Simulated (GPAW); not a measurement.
**GeSe (honeycomb monolayer): sheet polarisability**

Wanted: the sheet polarisability of GeSe (honeycomb monolayer), with cost.

Method: LDA and many-body steps on it, plane waves, in GPAW 26.7.0.

Report form: the programs' logs are mostly left out.

### Step 1. The starting structure

The cell holds 2 atoms: 1 Ge and 1 Se. Cell: a = 3.545 Å, b = 3.545 Å, c = 11.400 Å, α = 90.0°, β = 90.0°, γ = 120.0°. Vacuum lies along c.

Structure file:

```
Ge Se
1.0
     3.54502    0.00000    0.00000
    -1.77251    3.07008    0.00000
     0.00000    0.00000   11.40000
Ge Se
1 1
Cartesian
  0.0000 2.0467 4.9764
  1.7725 1.0234 6.4235
```

The structure was relaxed with LDA. The runs that relaxed it are not among those shown.

### Step 2. Empty states on the mesh, 21×21×1 mesh, 165 bands

This step: GPAW 26.7.0; DFT, LDA, plane waves, PAW.

The sums over transitions need many empty states on a uniform mesh; this step solves for them.

run.py reads:

```python
import json
import numpy as np
from gpaw.mpi import world
from gpaw import GPAW

calc = GPAW('gs.gpw').fixed_density(kpts={'size': (21, 21, 1), 'gamma': True},
    nbands=192,
    convergence={'bands': 165},
    txt='nscf.txt')
calc.write('full.gpw', mode='all')
res = {}
kpts = calc.get_ibz_k_points()
res['kpts'] = kpts
res['eigenvalues'] = [calc.get_eigenvalues(kpt=k) for k in range(len(kpts))]
res['n_electrons'] = calc.get_number_of_electrons()

if world.rank == 0:
    with open('result.json', 'w') as f:
        json.dump(res, f, default=lambda x: x.tolist())
```

The run is started by

```sh
$ mpirun -n 4 gpaw python run.py
```

It took 3.5 min on 4 MPI ranks of Arm Neoverse V1, shared host; peak memory 1.2 GiB; 14 min of CPU time.

This step gave:

```yaml
gap: 2.116 eV
k_of_the_valence_top: 0, 0, 0
k_of_the_conduction_bottom: 0.3333, 0, 0
least_direct_gap: 2.479 eV
k_points_computed: 48
lowest_point_of_the_top_converged_band_above_the_valence_top: 66.2967 eV
```

On this mesh the gap is 2.116 eV.

### Step 3. RPA response

The response function is computed on a frequency grid, with local fields up to the given cutoff.

This step: linear response, RPA, on LDA, plane waves, PAW.

run.py reads:

```python
import json
import numpy as np
from gpaw.mpi import world
from gpaw.response.df import DielectricFunction

df = DielectricFunction('full.gpw',
    ecut=50,
    nbands=165,
    eta=0.2,
    frequencies={'type': 'nonlinear', 'domega0': 0.05, 'omega2': 10.0},
    intraband=False,
    truncation='2D',
    txt='df.txt')
res = {'optical': {}, 'eels': []}
for d in 'x':
    y0, y = df.get_polarizability(direction=d, xc='RPA', filename=None)
    res['optical'][d] = [y0.real, y0.imag, y.real, y.imag]
res['w'] = df.get_frequencies()
for q_c in [[0.0476190476, 0, 0], [0.2380952381, 0, 0], [0.4761904762, 0, 0], [0.7619047619, 0, 0], [1.2380952381, 0, 0]]:
    res['eels'].append(df.get_eels_spectrum(q_c=q_c, xc='RPA', filename=None))

if world.rank == 0:
    with open('result.json', 'w') as f:
        json.dump(res, f, default=lambda x: x.tolist())
```

The run is started by

```sh
$ mpirun -n 4 gpaw python run.py
```

The job ended after 2 min (4 MPI ranks; peak memory 1.6 GiB; 8.1 min of CPU time).

This step gave:

```yaml
static_polarisability_of_the_sheet_a: 3.362
the_same_without_local_fields: 3.889
```

The static value is 3.36.

The Im polarisability of the sheet has structure finer than the step of the table below, so its rows give means over 1 eV, whole bins alone (the curve runs from 0 to 39.8 eV). Peaks (eV: height): xx, no local fields 3.6: 9.14; xx, local fields 3.6: 8.16.

RPA, broadening 0.2 eV. The Im polarisability of the sheet by photon energy; means over each step:

```
photon energy (eV)  xx, no local fields (Å)  xx, local fields (Å)
                 1                    0.138                 0.112
                 2                    0.843                 0.650
                 3                     5.54                  4.38
                 4                     6.32                  5.66
                 5                     4.55                  3.63
                 6                     3.21                  3.28
                 7                     1.29                  1.43
                 8                     1.09                  1.05
                 9                    0.811                 0.767
                10                    0.640                 0.533
                11                    0.639                 0.538
                12                    0.458                 0.480
                13                    0.272                 0.353
                14                    0.190                 0.217
                15                    0.162                 0.161
                16                    0.144                 0.144
                17                    0.129                 0.128
                18                    0.100                 0.117
                19                   0.0818                 0.117
                20                   0.0653                0.0968
                21                   0.0534                0.0827
                22                   0.0492                0.0694
                23                   0.0443                0.0663
                24                   0.0367                0.0575
                25                   0.0320                0.0498
                26                   0.0270                0.0425
                27                   0.0243                0.0393
                28                   0.0215                0.0358
                29                   0.0198                0.0358
                30                   0.0170                0.0319
                31                   0.0152                0.0281
                32                   0.0146                0.0275
                33                   0.0124                0.0264
                34                   0.0107                0.0236
                35                  0.00963                0.0208
                36                  0.00909                0.0191
                37                  0.00835                0.0179
                38                  0.00704                0.0158
                39                  0.00636                0.0139
```

### Step 4. RPA response, local-field cutoff (21×21×1 mesh, 165 bands, screening to 15 eV, broadening 0.2 eV)

Changes to run.py since step 3:

```diff
@@ -6,3 +6,3 @@
 df = DielectricFunction('full.gpw',
-    ecut=50,
+    ecut=15,
     nbands=165,
@@ -18,3 +18,3 @@
 res['w'] = df.get_frequencies()
-for q_c in [[0.0476190476, 0, 0], [0.2380952381, 0, 0], [0.4761904762, 0, 0], [0.7619047619, 0, 0], [1.2380952381, 0, 0]]:
+for q_c in [[0.4761904762, 0, 0]]:
     res['eels'].append(df.get_eels_spectrum(q_c=q_c, xc='RPA', filename=None))
```

The run is started by

```sh
$ mpirun -n 4 gpaw python run.py
```

Wall time 32 s (4 MPI ranks); peak memory 1.2 GiB.

This step gave:

* static polarisability of the sheet (Å): 3.889
* the same without local fields: 3.889

The static value is 3.89.

### Step 5. RPA response, fewer bands (21×21×1 mesh, 7 bands, screening to 50 eV, broadening 0.2 eV)

Changes to run.py since step 4:

```diff
@@ -6,4 +6,4 @@
 df = DielectricFunction('full.gpw',
-    ecut=15,
-    nbands=165,
+    ecut=50,
+    nbands=7,
     eta=0.2,
@@ -18,3 +18,3 @@
 res['w'] = df.get_frequencies()
-for q_c in [[0.4761904762, 0, 0]]:
+for q_c in []:
     res['eels'].append(df.get_eels_spectrum(q_c=q_c, xc='RPA', filename=None))
```

The run is started by

```sh
$ mpirun -n 4 gpaw python run.py
```

Wall time 4.1 s (4 MPI ranks); peak memory 0.64 GiB; 16 s of CPU time.

This step gave:

```yaml
static_polarisability_of_the_sheet_a: 3.024
the_same_without_local_fields: 3.344
```

### Step 6. RPA response, scissors (21×21×1 mesh, 165 bands, screening to 50 eV, broadening 0.2 eV)

Changes to run.py since step 5:

```diff
@@ -7,3 +7,3 @@
     ecut=50,
-    nbands=7,
+    nbands=165,
     eta=0.2,
@@ -12,2 +12,3 @@
     truncation='2D',
+    eshift=1.0,
     txt='df.txt')
```

The run is started by

```sh
$ mpirun -n 4 gpaw python run.py
```

It took 13 s on 4 MPI ranks; peak memory 1.6 GiB; 52 s of CPU time.

Numbers from this step:

| Property | Result |
| --- | --- |
| static polarisability of the sheet (Å) | 2.740 |
| the same without local fields | 3.124 |

The static value is 2.74.

### Step 7. RPA response, unknown integration mode (21×21×1 mesh, 165 bands, screening to 30 eV, broadening 0.2 eV)

Changes to run.py since step 6:

```diff
@@ -6,3 +6,3 @@
 df = DielectricFunction('full.gpw',
-    ecut=50,
+    ecut=30,
     nbands=165,
@@ -12,3 +12,3 @@
     truncation='2D',
-    eshift=1.0,
+    integrationmode='gaussian',
     txt='df.txt')
```

The run is started by

```sh
$ mpirun -n 4 gpaw python run.py
```

Run time: 13 s. Hardware: 4 MPI ranks; peak memory 0.61 GiB.

The run stopped with an error after 13 s.

The program's words: ValueError: Integration mode "gaussian" not implemented.

The fault put into this input: unknown integration mode.

### Step 8. The runs together

Times are wall times on 4 MPI ranks of Arm Neoverse V1, shared host, good to a factor of about two.

The polarisability of a sheet is α = (ε − 1) L / 4π, with L the height of the cell, and does not depend on L.

```csv
run,static polarisability (Å),without local fields,time
RPA response,3.36,3.89,2 min
"RPA response, local-field cutoff (21×21×1 mesh, 165 bands, screening to 15 eV, broadening 0.2 eV)",3.89,3.89,32 s
"RPA response, fewer bands (21×21×1 mesh, 7 bands, screening to 50 eV, broadening 0.2 eV)",3.02,3.34,4.1 s
"RPA response, scissors (21×21×1 mesh, 165 bands, screening to 50 eV, broadening 0.2 eV)",2.74,3.12,13 s
```

### Step 9. Results

```
RPA response                                                                                      : static polarisability (Å) 3.36
RPA response, local-field cutoff (21×21×1 mesh, 165 bands, screening to 15 eV, broadening 0.2 eV) : static polarisability (Å) 3.89
RPA response, fewer bands (21×21×1 mesh, 7 bands, screening to 50 eV, broadening 0.2 eV)          : static polarisability (Å) 3.02
RPA response, scissors (21×21×1 mesh, 165 bands, screening to 50 eV, broadening 0.2 eV)           : static polarisability (Å) 2.74
```

What this shows: In the optical limit the electronic static polarisability (Å) is 3.36, against 3.89 without local fields. RPA response, local-field cutoff (21×21×1 mesh, 165 bands, screening to 15 eV, broadening 0.2 eV): static polarisability (Å) = 3.89. RPA response, fewer bands (21×21×1 mesh, 7 bands, screening to 50 eV, broadening 0.2 eV): static polarisability (Å) = 3.02. RPA response, scissors (21×21×1 mesh, 165 bands, screening to 50 eV, broadening 0.2 eV): static polarisability (Å) = 2.74. ε(0) converges slowly with a Γ-centred mesh, and this one is not shown settled. Unless a shift is named, the levels are those of the density functional, and only a kernel with a long-range part can bind an exciton.

[Paths, hosts, dates, memory and timing lines, banners, echoed tables and standing remarks are left out of the program output.]

[Logs are printed without paths, hosts, clocks, repeated set-up lines and the standing remarks that a program may print on its own settings, such as how far it seeks lower states.]

[Runs of the session that timed out or met a known fault of the program may be left out.]

[Hosts, paths, dates, database ids (printed as entryN), source tags and the programs' standing remarks are cut or masked in the printed files.]
